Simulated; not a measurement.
# SrMgAl4Si4 (Mg on 50 % of the Sr sites, one arrangement): unfolded bands, part 3 of 3

How much of the parent's band structure survives the second element in SrMgAl4Si4 (Mg on 50 % of the Sr sites, one arrangement)?

DFT, PBE, plane-wave PAW, default files, scalar-relativistic.

So far: The structure; Relaxation; Effective bands.

The structure was built from a prototype and need not be the compound's stable phase.

## (3) Effective bands (continued)

Shapes are the site's partial DOS without matrix elements, which overweights lines from ligand s bands. The intensity by emission energy less the core level's binding energy, zero at the Fermi level; read off at these points; 7 of 11 lines; values in % of the unpolarised maximum:

```tsv
emission energy less the core level's binding energy (eV)	Mg L2,3	Si K-beta	Si K-beta, E along x	Si K-beta, E along y	Si K-beta, E along z	Si L2,3	Al K-beta
-19.00	0.179	0.402	0.372	0.401	0.433	0.239	0.551
-18.50	0.241	0.580	0.525	0.581	0.634	0.325	0.769
-18.00	0.401	0.939	0.834	0.944	1.04	0.542	1.21
-17.50	0.696	1.42	1.26	1.43	1.58	0.925	1.81
-17.00	0.768	1.51	1.37	1.51	1.67	1.01	1.93
-16.50	0.521	1.10	1.02	1.09	1.20	0.687	1.45
-16.00	0.367	0.739	0.695	0.728	0.793	0.496	1.05
-15.50	0.338	0.574	0.548	0.564	0.608	0.465	0.903
-15.00	0.358	0.518	0.500	0.508	0.545	0.498	0.893
-14.50	0.404	0.512	0.498	0.502	0.537	0.566	0.954
-14.00	0.476	0.536	0.522	0.523	0.562	0.669	1.07
-13.50	0.581	0.582	0.567	0.565	0.614	0.816	1.24
-13.00	0.741	0.652	0.633	0.629	0.695	1.03	1.49
-12.50	1.00	0.755	0.725	0.720	0.820	1.37	1.85
-12.00	1.51	0.914	0.860	0.855	1.03	1.97	2.44
-11.50	2.82	1.19	1.08	1.07	1.42	3.30	3.48
-11.00	7.45	1.75	1.48	1.49	2.29	7.43	5.66
-10.50	17.6	2.80	2.27	2.29	3.83	17.7	10.2
-10.00	23.8	4.08	3.47	3.47	5.31	29.8	17.4
-9.50	23.6	5.18	4.75	4.75	6.03	41.0	26.7
-9.00	30.5	5.93	5.76	5.82	6.22	58.7	38.4
-8.50	37.7	6.00	6.10	6.14	5.76	79.2	49.3
-8.00	31.4	5.51	5.88	5.76	4.90	98.1	55.4
-7.50	17.7	5.30	5.83	5.59	4.48	81.0	46.1
-7.00	7.80	6.38	7.27	6.81	5.07	30.1	25.6
-6.50	8.08	11.1	13.3	12.2	7.85	9.99	16.2
-6.00	23.3	23.0	27.9	25.8	15.4	8.67	19.5
-5.50	62.1	38.0	43.8	41.9	28.3	14.4	28.4
-5.00	97.9	46.5	49.7	48.5	41.4	24.7	36.1
-4.88	99.9	47.7	50.1	49.0	44.0	27.2	37.7
-4.50	88.7	49.8	50.0	49.7	49.8	32.4	43.9
-4.00	65.6	51.9	50.9	51.2	53.6	29.3	54.8
-3.50	66.2	58.7	58.7	58.6	58.8	19.8	70.1
-3.00	83.9	73.8	74.9	73.4	73.2	15.4	90.2
-2.58	88.6	86.1	86.9	84.7	86.7	15.3	99.9
-2.50	88.6	87.7	88.1	86.0	88.9	15.1	99.8
-2.00	84.4	94.2	90.4	89.8	102	13.1	88.6
-1.78	78.3	96.8	90.5	90.0	110	12.3	81.2
-1.50	66.8	99.6	90.1	89.6	119	11.5	71.9
-1.38	61.5	100.0	89.3	88.9	122	11.2	67.8
-1.00	44.1	92.9	81.5	82.4	115	9.24	53.3
-0.50	20.7	65.1	59.5	60.6	74.9	5.35	32.1
0.00	6.98	33.1	31.6	31.9	35.3	2.52	15.8
0.50	1.61	13.2	12.5	12.7	14.1	0.727	6.93
1.00	0.706	6.26	5.90	5.94	6.85	0.355	3.77
```

Sums over each group's atoms; left-over states aren't shared out by site. Site centres, by row:

```tsv
group	element	shell	occupied states	centre of occupied part (eV)	centre up to the window's top (eV)
Mg1	Mg	3s	1.118	-4.535	-1.294
Sr2	Sr	5s	0.8346	-5.612	-2.878
Sr2	Sr	4p	11.62	-17.19	-17.19
Sr2	Sr	5p	0.3085	-4.982	-4.294
Si5	Si	3s	5.253	-7.169	-5.797
Si5	Si	3p	13.85	-2.934	-2.101
Si6	Si	3s	5.341	-7.02	-5.68
Si6	Si	3p	14.03	-2.882	-2.089
Al13	Al	3s	3.526	-5.9	-3.063
Al13	Al	3p	7.82	-4.434	-1.982
Al14	Al	3s	3.288	-6.215	-3.184
Al14	Al	3p	7.81	-4.618	-2.251
```

Window up to 3.1 eV. Shell moments, by row:

```tsv
element	shell	occupied states an atom	centre of occupied part (eV)	rms width of occupied part (eV)	centre up to the window's top (eV)	rms width up to the window's top (eV)
Al	3s	0.8518	-6.052	2.673	-3.122	4.326
Al	3p	1.954	-4.526	2.988	-2.113	3.964
Mg	3s	0.5588	-4.535	2.693	-1.294	3.496
Mg	3p*	0.302	-2.304	1.987	1.488	1.83
Si	3s	1.324	-7.094	2.509	-5.738	3.951
Si	3p	3.485	-2.908	2.249	-2.095	2.765
Sr	5s	0.4173	-5.612	3.288	-2.878	4.559
Sr	4p	5.809	-17.19	0.08501	-17.19	0.08501
Sr	5p	0.1543	-4.982	2.819	-4.294	3.372
Sr	4d*	0.3016	-2.301	1.984	1.489	1.828
```

The spectra weight each projected shell by its atomic cross section (Dirac–Hartree–Slater) and angular factor, for linear light with the analyser at 10° from the polarisation. Broadening, on top of any smearing of the DOS itself: a Gaussian of 0.6 eV and a Lorentzian of 0.1 eV plus 0.05 times the binding energy (full widths), Fermi edge at 20 K. Curves are cut 10 eV under the photon energy, above any shell that the free atom's threshold puts out of reach, or at the lower edge of the window: 11.2 eV at 21.2 eV, 19.1 eV at 40.8 eV, 19.1 eV at 1486.7 eV, 19.1 eV at 8047.8 eV and 19.1 eV at 9251.7 eV. A star in tables and legends marks shells that hold the states left over by the projection (1.6 % of the filled ones), a stand-in for orbitals that the files don't project on. Dipole terms alone, which is rough above 3 keV; no background, satellites or final-state effects.

How the area divides among the shells (%):

```tsv
shell	21.2 eV	40.8 eV	1486.7 eV	8047.8 eV	9251.7 eV
Al 3s	16.9	7.5	8.3	9.5	9.7
Al 3p	4.6	7.7	1.4	0.2	0.2
Mg 3s	2.2	0.7	0.7	0.7	0.8
Si 3s	22.0	14.9	20.0	24.4	25.2
Si 3p	39.1	17.0	5.8	1.0	0.9
Sr 5s	0.4	0.2	0.5	1.4	1.6
Sr 4p	0.0	51.0	62.8	62.7	61.5
Sr 4d*	14.4	0.8	0.4	0.1	0.0
```

Cross sections used, in Mb an electron:

```tsv
shell	21.2 eV	40.8 eV	1486.7 eV	8047.8 eV	9251.7 eV
Al 3s	0.15	0.15	3.5e-4	4.3e-6	2.9e-6
Al 3p	0.070	0.10	4.0e-5	1.0e-7	5.9e-8
Mg 3s	0.12	0.085	1.8e-4	2.0e-6	1.4e-6
Si 3s	0.13	0.19	5.3e-4	7.1e-6	4.8e-6
Si 3p	0.15	0.14	8.8e-5	2.4e-7	1.4e-7
Sr 5s	0.031	0.028	1.6e-4	5.2e-6	3.8e-6
Sr 4p	-	0.63	0.0018	2.3e-5	1.5e-5
Sr 4d*	2.5	0.21	2.4e-4	5.6e-7	3.2e-7
```

States with weight above 0.08 nearest the zero at Γ of the zone, within the window kept, -9.0 to 3.4 eV (levels that the program groups as degenerate share a row):

```tsv
E (eV)	weight, total
-1.32	0.86
-1.24	0.95
-1.04	0.14
-0.14	0.92
0.19	0.95
0.33	0.97
0.93	0.96
1.81	0.65
2.03	0.59
2.26	0.12
```

States with weight above 0.08 nearest the zero at M of the zone, within the window kept, -9.0 to 3.4 eV (levels that the program groups as degenerate share a row):

```tsv
E (eV)	weight, total
-2.46	0.50
-2.38	0.50
-1.89	0.50
-1.10	0.50
-0.92	0.50
-0.41	0.50
0.03	0.50
1.65	0.50
1.70	0.50
2.62	0.50
```

States with weight above 0.08 nearest the zero at K of the zone, within the window kept, -9.0 to 3.4 eV (levels that the program groups as degenerate share a row):

```tsv
E (eV)	weight, total
-3.13	0.11
-2.58	0.86
-2.44	0.93
-2.41	0.38
-2.39	0.49
-1.13	0.09
0.40	0.74
2.56	0.25
2.77	0.18
3.18	0.23
```

States with weight above 0.08 nearest the zero at A of the zone, within the window kept, -9.0 to 3.4 eV (levels that the program groups as degenerate share a row):

```tsv
E (eV)	weight, total
-1.24	0.36
-1.14	0.12
-1.07	0.91
-0.93	0.71
-0.24	0.98
-0.18	0.95
0.60	0.75
0.80	0.30
1.04	0.09
1.41	0.20
```

The largest force component on a free atom is 0.018 eV/Å, so the atoms are at rest for these settings too. At the Fermi level the DOS is 2.31 states/eV a cell, and on the broadened curves Si 3p holds 53 % of the total there.

## (4) Results

| Quantity | Value |
| --- | --- |
| least gap of the main run, on its meshes and path | under 0.05 eV or none |
| weight of the stored levels near the edges (6 eV each way at most) held by levels of under half a state | 20 %, in 9.4 levels a point |
| strongest listed peak within 13 eV of the zero, at 1486.7 eV | 7.8 eV binding, mostly Si 3s |
| strongest listed peak within 13 eV of the zero, at 21.2 eV | 1.2 eV binding, mostly Si 3p |

In words: In SrMgAl4Si4 (Mg on 50 % of the Sr sites, one arrangement), 44 % of the unfolded weight of the stored levels near the edges (6 eV each way at most) lies in levels of weight 0.8 or more, which follow one band of the small cell, and 20 % in levels under 0.5; close or degenerate levels can share a band's weight without a visible splitting, and the cell has no clear gap on its mesh. At 21.2 eV the valence spectrum has its highest listed peaks within 10.8 eV at 1.2 eV (Si 3p), 2.4 eV (Si 3p), 4.7 eV (mixed, Si 3p leading) and 7.9 eV (Si 3s). At 1486.7 eV the valence spectrum has its highest listed peaks within 13 eV at 2.5 eV (mixed, Si 3p leading), 4.7 eV (mixed, Si 3s leading) and 7.8 eV (Si 3s), and the deeper Sr 4p line at 17.2 eV is higher still (without the spin–orbit splitting that a measurement shows). The shell named is the one with most of the intensity, cross sections included, not always the one with most states there. Point labels of the unfolded spectra are those of the small cell's ideal zone; band tables of other cells use their own zones, and a strained cell shifts the points a little. One cell of 20 atoms and one direction of each star were sampled; over many such cells the split levels would merge into broadened bands.

Measured cost of the runs behind these results (PBE, SrMgAl4Si4, 20 atoms, k-mesh 6×6×6, cutoff 420 eV), all on 4 threads of Arm Neoverse V1, shared host:

| run | wall time |
| --- | --- |
| relaxation of atoms | 1.7 min |
| SCF, states at listed k-points, fields at the nuclei and DOS | 77 s |

[Logs are printed without paths, hosts, clocks, repeated set-up lines and the standing remarks that a program may print on its own settings, such as how far it seeks lower states.]

[Hosts, paths, dates, database ids (printed as entryN), source tags and the programs' standing remarks are cut or masked in the printed files.]

[Maps of the electrostatic potential energy from the program leave out the sawtooth potential of an applied field or a dipole correction, so their vacuum need not be flat; work functions include it.]
